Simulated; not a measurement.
# NH on Zr(0001), hcp start, 2x2 cell: work function, bands and core levels, part 2 of 4

Aim: how the adsorbate changes the work function, the valence spectrum and the core levels in NH on Zr(0001), hcp start, 2x2 cell.

DFT, PBE, plane-wave PAW, default files, scalar-relativistic (the session's first sound run).

So far, work function, upper face (eV): step 2 (the clean face) 4.16.

### Step 3. Relaxation

System of this step: Zr16HN. The cell holds 18 atoms: 1 H, 1 N and 16 Zr. Its edges and angles: a = 6.460 Å, b = 6.460 Å, c = 24.935 Å, α = 90.0°, β = 90.0°, γ = 60.0°. It derives from Zr. How the cell was made: adsorbate; added: NH; site: hcp; coverage 0.25 monolayer; cell: 2x2; on one face. Regions: ad, 2 atoms (1 H and 1 N); L1, 4 atoms (4 Zr); L2, 4 atoms (4 Zr); L3, 4 atoms (4 Zr); rest, 4 atoms (4 Zr). Vacuum lies along c.

Levels and vacuum steps follow bond lengths, so the atoms are relaxed first. 8 atoms are held to stand for the bulk. A dipole correction cancels the field between unlike faces.

input.yaml reads:

```yaml
crystal:
  lattice:
    - [6.46, 0.0, 0.0]
    - [3.23, 5.5945241084, 0.0]
    - [0.0, 0.0, 24.935]
  atoms:
    - { symbol: H, position: [0.334641511, 0.333333333, 0.699217967] }
    - { symbol: "N", position: [0.333822338, 0.333333333, 0.657910567] }
    - { symbol: Zr, position: [0.0, 0.0, 0.611790656] }
    - { symbol: Zr, position: [0.5, 0.0, 0.611790656] }
    - { symbol: Zr, position: [0.0, 0.5, 0.611790656] }
    - { symbol: Zr, position: [0.5, 0.5, 0.611790656] }
    - { symbol: Zr, position: [0.833333333, 0.333333333, 0.508121115] }
    - { symbol: Zr, position: [0.333333333, 0.333333333, 0.508121115] }
    - { symbol: Zr, position: [0.833333333, 0.833333333, 0.508121115] }
    - { symbol: Zr, position: [0.333333333, 0.833333333, 0.508121115] }
    - { symbol: Zr, position: [0.0, 0.0, 0.404451574] }
    - { symbol: Zr, position: [0.5, 0.0, 0.404451574] }
    - { symbol: Zr, position: [0.0, 0.5, 0.404451574] }
    - { symbol: Zr, position: [0.5, 0.5, 0.404451574] }
    - { symbol: Zr, position: [0.833333333, 0.333333333, 0.300782033] }
    - { symbol: Zr, position: [0.333333333, 0.333333333, 0.300782033] }
    - { symbol: Zr, position: [0.833333333, 0.833333333, 0.300782033] }
    - { symbol: Zr, position: [0.333333333, 0.833333333, 0.300782033] }
kpoints:
  mp_grid: { grid: [6, 6, 1] }
scf:
  occupations: { method: fermi_dirac, width: 0.05 }
  n_extra_bands: 14
hamiltonian:
  xc: pbe
  pseudopotentials: { kind: paw }
output:
  forces: true
  write_potential: true
  volumetric_format: []
efield:
  axis: 3
  dipole_correction: true
relax:
  f_tol: 0.03
  max_steps: 45
  constraints: [{ sites: [10, 11, 12, 13, 14, 15, 16, 17] }]
```

Command:

```
> dft run input.yaml --threads 8 --pin off --max-ram 20480MiB --backend cpu --events-out ev --progress --plain --runs-dir out
```

Numbers of over 12 decimals in the logs are rounded to 6 here.

The log of the run:

```text
[...]
Crystal: 18 atoms, lattice volume = 901.167 Å³
Basis set: ecut = 420 eV, 17603 PW (Γ), exchange–correlation on 90×90×360 points (8 copies of the dense FFT grid, shifted against one another)
Bands: 113, of which v1, the nominal top of the filled ones, is band 99 counted from 1 (98 counted from 0)
Symmetry: 1 space group operations
[...]
k-points: 20 of 36 (time reversal used)
[...]
SCF iter   1: F=—  HF=-67336.577258 eV  |F-HF|=—  |Δ(HF+E_count)|=         —  Δρ=4.83e-3  dr2=2.08e0  ethr=1.77e-3  p=0.142 e·Å  D=2.86e-2 V/Å  ΔV_dip=-0.71 eV  dr2_dipole=8.25e-5  V_vac-E_F(+/−)=3.43/4.14 eV  ⟨swp⟩=7.9  Hψ=10221  notcnv=0
[...]
SCF iter   6: F=-67336.532118 eV  HF=-67336.532131 eV  |F-HF|=1.29e-5  |Δ(HF+E_count)|=   1.58e-5  Δρ=2.47e-5  dr2=1.77e-5  ethr=1.14e-8  p=0.165 e·Å  D=3.31e-2 V/Å  ΔV_dip=-0.82 eV  dr2_dipole=1.21e-6  V_vac-E_F(+/−)=3.36/4.19 eV  ⟨swp⟩=14.4  Hψ=24337  notcnv=0
[...]
SCF 1 converged in 6 iterations: F = -67336.532118 eV  dr2 = 1.77e-5
[...]
relax step   1: F+E_penalty+E_count = -67336.53211768 eV  Δ(F+E_penalty+E_count) = +0.000e0 eV  max|allowed force component| = 1.149e0 eV/Å  Δτ_max = 0.0000 Å  (6 SCF iters, dr2 threshold 2.25e-5 eV, accepted)
[...]
SCF iter   1: F=—  HF=-67336.879735 eV  |F-HF|=—  |Δ(HF+E_count)|=         —  Δρ=5.24e-3  dr2=2.59e0  ethr=9.76e-4  p=0.165 e·Å  D=3.31e-2 V/Å  ΔV_dip=-0.82 eV  dr2_dipole=5.70e-1  V_vac-E_F(+/−)=3.37/4.20 eV  ⟨swp⟩=1.6  Hψ=7336  notcnv=0
[...]
eigensolver tolerance schedule calibrated: the retry pair's looser diagonalisation under-reported the residual by θ = 0.25 (0.51/decade); ethr = c·dr2/N_el runs at the constant in force after the calibration composes with the one it found (an armed cap, an earlier calibration), c = 3.9e-3
[...]
SCF iter   2: F=—  HF=-67336.770196 eV  |F-HF|=—  |Δ(HF+E_count)|=   1.10e-1  Δρ=2.61e-3  dr2=2.79e-1  ethr=5.09e-5  p=0.182 e·Å  D=3.66e-2 V/Å  ΔV_dip=-0.91 eV  dr2_dipole=3.20e-2  V_vac-E_F(+/−)=3.26/4.18 eV  ⟨swp⟩=4.9  Hψ=5334  notcnv=0
[...]
SCF iter   6: F=-67336.742132 eV  HF=-67336.742140 eV  |F-HF|=7.56e-6  |Δ(HF+E_count)|=   5.76e-6  Δρ=3.16e-5  dr2=1.92e-5  ethr=1.62e-9  p=0.168 e·Å  D=3.37e-2 V/Å  ΔV_dip=-0.84 eV  dr2_dipole=1.04e-7  V_vac-E_F(+/−)=3.34/4.18 eV  ⟨swp⟩=11.4  Hψ=23429  notcnv=0
[...]
SCF 2 converged in 6 iterations: F = -67336.742132 eV  dr2 = 1.92e-5
[...]
relax step   2: F+E_penalty+E_count = -67336.74213217 eV  Δ(F+E_penalty+E_count) = -2.100e-1 eV  max|allowed force component| = 2.327e-1 eV/Å  Δτ_max = 0.1949 Å  (6 SCF iters, dr2 threshold 8.24e-5 eV, accepted)
[...]
SCF iter   7: F=-67336.785105 eV  HF=-67336.785105 eV  |F-HF|=3.34e-7  |Δ(HF+E_count)|=   1.26e-6  Δρ=5.43e-6  dr2=7.13e-7  ethr=1.71e-9  p=0.168 e·Å  D=3.37e-2 V/Å  ΔV_dip=-0.84 eV  dr2_dipole=1.72e-8  V_vac-E_F(+/−)=3.34/4.18 eV  ⟨swp⟩=12.5  Hψ=20269  notcnv=0
[...]
SCF 3 converged in 7 iterations: F = -67336.785105 eV  dr2 = 7.13e-7
relax step   3: F+E_penalty+E_count = -67336.78510486 eV  Δ(F+E_penalty+E_count) = -4.297e-2 eV  max|allowed force component| = 1.094e-1 eV/Å  Δτ_max = 0.0777 Å  (7 SCF iters, dr2 threshold 3.39e-6 eV, accepted)
[...]
relax step   4: F+E_penalty+E_count = -67336.78880655 eV  Δ(F+E_penalty+E_count) = -3.702e-3 eV  max|allowed force component| = 3.620e-2 eV/Å  Δτ_max = 0.0251 Å  (7 SCF iters, accepted)
SCF iter   1: F=—  HF=-67336.789868 eV  |F-HF|=—  |Δ(HF+E_count)|=         —  Δρ=2.56e-4  dr2=2.14e-3  ethr=3.90e-6  p=0.168 e·Å  D=3.37e-2 V/Å  ΔV_dip=-0.84 eV  dr2_dipole=3.88e-5  V_vac-E_F(+/−)=3.34/4.18 eV  ⟨swp⟩=2.0  Hψ=3698  notcnv=0
[...]
SCF iter   6: F=-67336.789072 eV  HF=-67336.789072 eV  |F-HF|=9.76e-9  |Δ(HF+E_count)|=   4.81e-8  Δρ=1.04e-6  dr2=2.23e-8  ethr=5.05e-11  p=0.168 e·Å  D=3.36e-2 V/Å  ΔV_dip=-0.84 eV  dr2_dipole=2.40e-9  V_vac-E_F(+/−)=3.34/4.18 eV  ⟨swp⟩=10.4  Hψ=16313  notcnv=0
[...]
SCF 5 converged in 6 iterations: F = -67336.789072 eV  dr2 = 2.23e-8
relax step   5: F+E_penalty+E_count = -67336.78907196 eV  Δ(F+E_penalty+E_count) = -2.654e-4 eV  max|allowed force component| = 8.504e-3 eV/Å  Δτ_max = 0.0039 Å  (6 SCF iters, accepted)
NSCF: frozen V_eff on 20 k-points
[...]
SCF converged after 6 iterations
Free energy (F): -67336.789072 eV
[...]
Internal energy: -67336.584852 eV  (E = F + TS)
E sigma→0 (E₀):  -67336.686962 eV
Entropy (-TS):   -0.204220 eV (-11.346 meV/atom)
Fermi energy:    3.815124 eV
Dipole field:    D = 0.033617 V/Å  (p = 0.167418 e·Å, saw-weighted, corrected)
Work function:   Φ+ = 3.3434 eV   Φ− = 4.1814 eV
[...]
--- Forces (eV/Å), atoms counted from 1 ---
  atom   1  H      0.00005881    -0.00000116    -0.00249407
  atom   2  N     -0.00308957     0.00000604     0.00835962
  atom   3  Zr    -0.00100671     0.00001444     0.00390281
  atom   4  Zr    -0.00006956     0.00735021    -0.00330543
  atom   5  Zr     0.00850371    -0.00493467    -0.00268500
  atom   6  Zr    -0.00431486    -0.00243591    -0.00392820
  atom   7  Zr    -0.00023895     0.00104045     0.00119014
  atom   8  Zr    -0.00054246     0.00001626    -0.00109193
  atom   9  Zr    -0.00068817    -0.00025686     0.00105221
  atom  10  Zr     0.00114414    -0.00079596     0.00133036
  atom  11  Zr    -0.00030278     0.00000278    -0.78184529
  atom  12  Zr     0.00010758     0.00548437    -0.48324970
  atom  13  Zr     0.00482056    -0.00271905    -0.48309924
  atom  14  Zr    -0.00469099    -0.00276849    -0.48340696
  atom  15  Zr     0.00008567    -0.04285685     0.55372290
  atom  16  Zr     0.00010515     0.00000056     0.56814895
  atom  17  Zr     0.03716606     0.02140689     0.55376204
  atom  18  Zr    -0.03706435     0.02144710     0.55368390
  max |Σ_I F_I| component: 4.71e-5 eV/Å
--- Band table (eV; the first three rows and the last of 20) ---
  k-point 0: bands = [... 95 lower, 3.9640, 4.0384, 4.1700, 4.3400, 4.4698, 4.4698, 4.5533, 4.6000, ... 10 higher]
  k-point 1: bands = [... 95 lower, 3.9312, 3.9556, 4.0855, 4.1449, 4.2292, 4.3304, 4.3377, 4.4392, ... 10 higher]
  k-point 2: bands = [... 95 lower, 3.6723, 3.7361, 3.7731, 3.8859, 3.9021, 3.9148, 3.9845, 4.0892, ... 10 higher]
  k-point 19: bands = [... 95 lower, 3.3708, 3.5137, 3.5310, 3.5943, 3.6152, 3.6897, 3.7815, 3.9240, ... 10 higher]
--- Relaxed structure (5 steps of the walk, 5 accepted, 0 SCFs on fresh bases) ---
  F+E_penalty+E_count = -67336.78907196 eV   max|allowed force component| = 8.504e-3 eV/Å
  atoms:
    - { symbol: H, position: [0.333420, 0.333333, 0.704375] }
    - { symbol: N, position: [0.333445, 0.333333, 0.663033] }
    - { symbol: Zr, position: [6.857099164337401e-5, -7.144817834927819e-7, 0.602092] }
    - { symbol: Zr, position: [0.496651, 0.0067408, 0.615128] }
    - { symbol: Zr, position: [0.00675339, 0.496633, 0.615129] }
    - { symbol: Zr, position: [0.496648, 0.496625, 0.615128] }
    - { symbol: Zr, position: [0.828260, 0.343612, 0.510474] }
    - { symbol: Zr, position: [0.333397, 0.333332, 0.513913] }
    - { symbol: Zr, position: [0.828249, 0.828183, 0.510478] }
    - { symbol: Zr, position: [0.343656, 0.828204, 0.510471] }
    - { symbol: Zr, position: [0.0, 0.0, 0.404452] }
    - { symbol: Zr, position: [0.5, 0.0, 0.404452] }
    - { symbol: Zr, position: [0.0, 0.5, 0.404452] }
    - { symbol: Zr, position: [0.5, 0.5, 0.404452] }
    - { symbol: Zr, position: [0.833333, 0.333333333, 0.300782] }
    - { symbol: Zr, position: [0.333333, 0.333333333, 0.300782] }
    - { symbol: Zr, position: [0.833333, 0.833333333, 0.300782] }
    - { symbol: Zr, position: [0.333333, 0.833333333, 0.300782] }
```

It took 65 s on 8 threads of Intel Xeon 6975P-C (Granite Rapids), shared host; peak memory 4.3 GiB.

Relaxation path:

| step | energy less that of the first step (eV) | largest force component (eV/Å) |
| --- | --- | --- |
| 1 | 0.0000 | 1.1485 |
| 2 | -0.2100 | 0.2327 |
| 3 | -0.2530 | 0.1094 |
| 4 | -0.2567 | 0.0362 |
| 5 | -0.2570 | 0.0085 |

The atoms that moved most (Å):

| atom | dx | dy | dz | length |
| --- | --- | --- | --- | --- |
| Zr3 | 0.000 | 0.000 | -0.242 | 0.242 |
| Zr8 | 0.000 | 0.000 | 0.144 | 0.144 |
| H1 | -0.008 | 0.000 | 0.129 | 0.129 |
| N2 | -0.002 | 0.000 | 0.128 | 0.128 |
| Zr5 | 0.033 | -0.019 | 0.083 | 0.091 |
| Zr4 | 0.000 | 0.038 | 0.083 | 0.091 |
| Zr6 | -0.033 | -0.019 | 0.083 | 0.091 |
| Zr10 | 0.050 | -0.029 | 0.059 | 0.082 |

This step gave:

```yaml
free_energy: -67336.7891 eV
energy_at_zero_smearing: -67336.6870 eV
smearing_term_ts: 0.2042 eV
fermi_energy: 3.815 eV
symmetry_operations: 1
work_function_upper_face: 3.343 eV
work_function_lower_face: 4.182 eV
```

The relaxation ends 14 meV an atom lower, with a largest force component of 0.0085 eV/Å on the free atoms. For the work function, upper face, step 2 gave 4.16 eV; this run, with 18 atoms, gives 3.34 eV (-20 %).

### Step 4. Layer-resolved bands, DOS and potential

The main run: bands along the zone's path, each state's share in the top and middle regions, the DOS and the planar potential. The cell holds 4 small cells, so the bands are unfolded.

input.yaml reads:

```yaml
crystal:
  lattice:
    - [6.46, 0.0, 0.0]
    - [3.23, 5.5945241084, 0.0]
    - [0.0, 0.0, 24.935]
  atoms:
    - { symbol: H, position: [0.3334203786, 0.3333334311, 0.704374877] }
    - { symbol: "N", position: [0.3334448459, 0.3333332454, 0.6630332869] }
    - { symbol: Zr, position: [6.8571e-05, -7.145e-07, 0.6020915516] }
    - { symbol: Zr, position: [0.4966509838, 0.0067408026, 0.6151281705] }
    - { symbol: Zr, position: [0.0067533865, 0.4966333075, 0.6151285375] }
    - { symbol: Zr, position: [0.4966476181, 0.4966248464, 0.6151277431] }
    - { symbol: Zr, position: [0.8282599969, 0.3436116797, 0.5104744739] }
    - { symbol: Zr, position: [0.3333973441, 0.3333323712, 0.5139126928] }
    - { symbol: Zr, position: [0.8282493256, 0.8281825267, 0.5104780966] }
    - { symbol: Zr, position: [0.3436560182, 0.8282044257, 0.5104709143] }
    - { symbol: Zr, position: [0.0, 0.0, 0.404451574] }
    - { symbol: Zr, position: [0.5, 0.0, 0.404451574] }
    - { symbol: Zr, position: [0.0, 0.5, 0.404451574] }
    - { symbol: Zr, position: [0.5, 0.5, 0.404451574] }
    - { symbol: Zr, position: [0.833333333, 0.333333333, 0.300782033] }
    - { symbol: Zr, position: [0.333333333, 0.333333333, 0.300782033] }
    - { symbol: Zr, position: [0.833333333, 0.833333333, 0.300782033] }
    - { symbol: Zr, position: [0.333333333, 0.833333333, 0.300782033] }
kpoints:
  mp_grid: { grid: [6, 6, 1] }
scf:
  occupations: { method: fermi_dirac, width: 0.05 }
  n_extra_bands: 25
hamiltonian:
  xc: pbe
  pseudopotentials: { kind: paw }
output:
  forces: true
  write_potential: true
  volumetric_format: []
  efg: { contact_densities: true }
  dos:
    projected:
      site_lists:
        adsorbate: [0, 1]
        layer_1: [2, 3, 4, 5]
        layer_2: [6, 7, 8, 9]
        layer_3: [10, 11, 12, 13]
        other_layers: [14, 15, 16, 17]
    de: 0.05
    e_range: [-30, 12]
    method: { smearing: { sigma: 0.15, scheme: gaussian } }
  eigenstates:
    kpoints:
      - [0.33333333, -0.33333333, 0.0]
      - [0.25, -0.375, 0.0]
      - [0.16666667, -0.41666667, 0.0]
      - [0.08333333, -0.45833333, 0.0]
      - [0.0, 0.5, 0.0]
      - [-0.08333333, 0.45833333, 0.0]
      # [... 29 more points ...]
      - [0.25, 0.5, 0.0]
      - [0.29166667, -0.41666667, 0.0]
    e_range: [-8.0, 4.0]
    unfold:
      supercell_matrix: [[2, 0, 0], [0, 2, 0], [0, 0, 1]]
      layers:
        axis: 3
        edges: [0.140365, 0.430958, 0.431058, 0.573866, 0.573966, 0.86479]
efield:
  axis: 3
  dipole_correction: true
```

The log of the run:

```text
[...]
Zr: output.efg is read without spin–orbit coupling, which moves field gradients at and beside such atoms by some per cent and up to a factor of two; PAW files take it under magnetization.noncollinear and magnetization.spin_orbit
[...]
Crystal: 18 atoms, lattice volume = 901.167 Å³
Basis set: ecut = 420 eV, 17603 PW (Γ), exchange–correlation on 90×90×360 points (8 copies of the dense FFT grid, shifted against one another)
Bands: 124, of which v1, the nominal top of the filled ones, is band 99 counted from 1 (98 counted from 0)
Symmetry: 1 space group operations
[...]
k-points: 20 of 36 (time reversal used)
[...]
SCF iter   1: F=—  HF=-67336.822685 eV  |F-HF|=—  |Δ(HF+E_count)|=         —  Δρ=4.68e-3  dr2=1.86e0  ethr=1.77e-3  p=0.155 e·Å  D=3.11e-2 V/Å  ΔV_dip=-0.78 eV  dr2_dipole=1.64e-1  V_vac-E_F(+/−)=3.36/4.14 eV  ⟨swp⟩=8.1  Hψ=11190  notcnv=0
[...]
SCF iter   9: F=-67336.789073 eV  HF=-67336.789073 eV  |F-HF|=5.46e-9  |Δ(HF+E_count)|=   3.05e-8  Δρ=6.91e-7  dr2=1.56e-8  ethr=5.05e-11  p=0.168 e·Å  D=3.36e-2 V/Å  ΔV_dip=-0.84 eV  dr2_dipole=3.09e-10  V_vac-E_F(+/−)=3.34/4.18 eV  ⟨swp⟩=16.0  Hψ=18481  notcnv=0
[...]
SCF 1 converged in 9 iterations: F = -67336.789073 eV  dr2 = 1.56e-8
[...]
efield: sawtooth ramp at fractional position 0.9526 (kept from the solve that this one continues, or follows in the run), width 0.1000; the density the first Hamiltonian is built on has a dipole p = 0.168 e·Å; the dipole correction subtracts the counter field D = 3.36e-2 V/Å, which shifts the + side's vacuum level by -0.84 eV against the − side's; the planar-averaged density in the ramp window peaks in size at 1.5e-5 e/Å³
[...]
SCF converged after 9 iterations
Free energy (F): -67336.789073 eV
[...]
Internal energy: -67336.584852 eV  (E = F + TS)
E sigma→0 (E₀):  -67336.686962 eV
Entropy (-TS):   -0.204220 eV (-11.346 meV/atom)
Fermi energy:    3.817336 eV
Dipole field:    D = 0.033631 V/Å  (p = 0.167486 e·Å, saw-weighted, corrected)
Work function:   Φ+ = 3.3431 eV   Φ− = 4.1815 eV
[...]
--- Forces (eV/Å), atoms counted from 1 ---
  atom   1  H      0.00006081    -0.00000120    -0.00254447
  atom   2  N     -0.00307382     0.00000585     0.00840601
  atom   3  Zr    -0.00101044     0.00001519     0.00386972
  atom   4  Zr    -0.00006610     0.00737425    -0.00331792
  atom   5  Zr     0.00852327    -0.00494474    -0.00269933
  atom   6  Zr    -0.00433549    -0.00245060    -0.00393917
  atom   7  Zr    -0.00023792     0.00103901     0.00116433
  atom   8  Zr    -0.00054283     0.00001631    -0.00108518
  atom   9  Zr    -0.00068707    -0.00025684     0.00102771
  atom  10  Zr     0.00114261    -0.00079452     0.00130222
  atom  11  Zr    -0.00030208     0.00000267    -0.78179608
  atom  12  Zr     0.00010688     0.00550017    -0.48322533
  atom  13  Zr     0.00483438    -0.00272735    -0.48307518
  atom  14  Zr    -0.00470468    -0.00277590    -0.48338377
  atom  15  Zr     0.00008108    -0.04283877     0.55371518
  atom  16  Zr     0.00010977     0.00000275     0.56815561
  atom  17  Zr     0.03715234     0.02139946     0.55375376
  atom  18  Zr    -0.03705055     0.02143434     0.55367629
  max |Σ_I F_I| component: 4.40e-6 eV/Å
--- PAW observables at the nuclei: V_zz in 10²¹ V/m², potentials from the cell's mean, atoms counted from 1 ---
  atom   1  H  V_zz =    +3.597120   η = 0.0000   by run symmetry: allowed
            electrostatic potential = -36.426343 V   contact ρ = 3.091530 e/Å³
  atom   2  N  V_zz =    +3.959727   η = 0.0022   by run symmetry: allowed
            electrostatic potential = -509.767665 V   contact ρ = 1414.033540 e/Å³
  atom   3  Zr V_zz =   +11.144657   η = 0.0008   by run symmetry: allowed
            electrostatic potential = -5916.945470 V   contact ρ = 490539.981749 e/Å³
  atom   4  Zr V_zz =   -16.529787   η = 0.3814   by run symmetry: allowed
            electrostatic potential = -5916.787529 V   contact ρ = 490535.464155 e/Å³
  atom   5  Zr V_zz =   -16.518816   η = 0.3817   by run symmetry: allowed
            electrostatic potential = -5916.787026 V   contact ρ = 490535.461050 e/Å³
  atom   6  Zr V_zz =   -16.540619   η = 0.3812   by run symmetry: allowed
            electrostatic potential = -5916.788025 V   contact ρ = 490535.467297 e/Å³
  atom   7  Zr V_zz =    +4.169108   η = 0.5108   by run symmetry: allowed
            electrostatic potential = -5917.171095 V   contact ρ = 490538.206060 e/Å³
  atom   8  Zr V_zz =    +1.691896   η = 0.0011   by run symmetry: allowed
            electrostatic potential = -5917.118107 V   contact ρ = 490536.317026 e/Å³
  atom   9  Zr V_zz =    +4.168981   η = 0.5112   by run symmetry: allowed
            electrostatic potential = -5917.171016 V   contact ρ = 490538.205268 e/Å³
  atom  10  Zr V_zz =    +4.169364   η = 0.5105   by run symmetry: allowed
            electrostatic potential = -5917.171168 V   contact ρ = 490538.206831 e/Å³
  atom  11  Zr V_zz =    +3.512335   η = 0.0000   by run symmetry: allowed
            electrostatic potential = -5916.980167 V   contact ρ = 490536.894332 e/Å³
  atom  12  Zr V_zz =    +2.101737   η = 0.4184   by run symmetry: allowed
            electrostatic potential = -5917.033746 V   contact ρ = 490536.871722 e/Å³
  atom  13  Zr V_zz =    +2.101433   η = 0.4193   by run symmetry: allowed
            electrostatic potential = -5917.033769 V   contact ρ = 490536.871224 e/Å³
  atom  14  Zr V_zz =    +2.102070   η = 0.4174   by run symmetry: allowed
            electrostatic potential = -5917.033728 V   contact ρ = 490536.872232 e/Å³
  atom  15  Zr V_zz =    +3.927739   η = 0.0365   by run symmetry: allowed
            electrostatic potential = -5916.583222 V   contact ρ = 490539.713032 e/Å³
  atom  16  Zr V_zz =    +3.802114   η = 0.0001   by run symmetry: allowed
            electrostatic potential = -5916.583172 V   contact ρ = 490539.841941 e/Å³
  atom  17  Zr V_zz =    +3.927659   η = 0.0366   by run symmetry: allowed
            electrostatic potential = -5916.583225 V   contact ρ = 490539.712932 e/Å³
  atom  18  Zr V_zz =    +3.927810   η = 0.0365   by run symmetry: allowed
            electrostatic potential = -5916.583221 V   contact ρ = 490539.713146 e/Å³
--- Band table (eV; the first three rows and the last of 20) ---
  k-point 0: bands = [... 95 lower, 3.9662, 4.0406, 4.1722, 4.3422, 4.4720, 4.4721, 4.5555, 4.6022, ... 21 higher]
  k-point 1: bands = [... 95 lower, 3.9334, 3.9578, 4.0877, 4.1471, 4.2314, 4.3326, 4.3400, 4.4414, ... 21 higher]
  k-point 2: bands = [... 95 lower, 3.6745, 3.7383, 3.7753, 3.8881, 3.9043, 3.9170, 3.9867, 4.0914, ... 21 higher]
  k-point 19: bands = [... 95 lower, 3.3730, 3.5159, 3.5332, 3.5965, 3.6174, 3.6919, 3.7837, 3.9262, ... 21 higher]
```

The job ended after 59 s (8 threads; peak memory 6.8 GiB; 7.6 min of CPU time).

In the SCF lines HF is the Harris–Foulkes energy and dr2 the Hartree energy of the density residual, in eV; the loop may stop once dr2 is under the threshold and the program's other checks hold. Hψ counts applications of the Hamiltonian.

This step gave:

```yaml
fermi_energy: 3.817 eV
share_of_occupied_states_in_no_projected_shell: 0.007 of the occupied states in the window
dos_at_the_fermi_level: 25.39 states/eV/cell
work_function_lower_face: 4.181 eV
```

[end of part 2 of 4]

[Logs are printed without paths, hosts, clocks, repeated set-up lines and the standing remarks that a program may print on its own settings, such as how far it seeks lower states.]

[Hosts, paths, dates, database ids (printed as entryN), source tags and the programs' standing remarks are cut or masked in the printed files.]

[Maps of the electrostatic potential energy from the program leave out the sawtooth potential of an applied field or a dipole correction, so their vacuum need not be flat; work functions include it.]
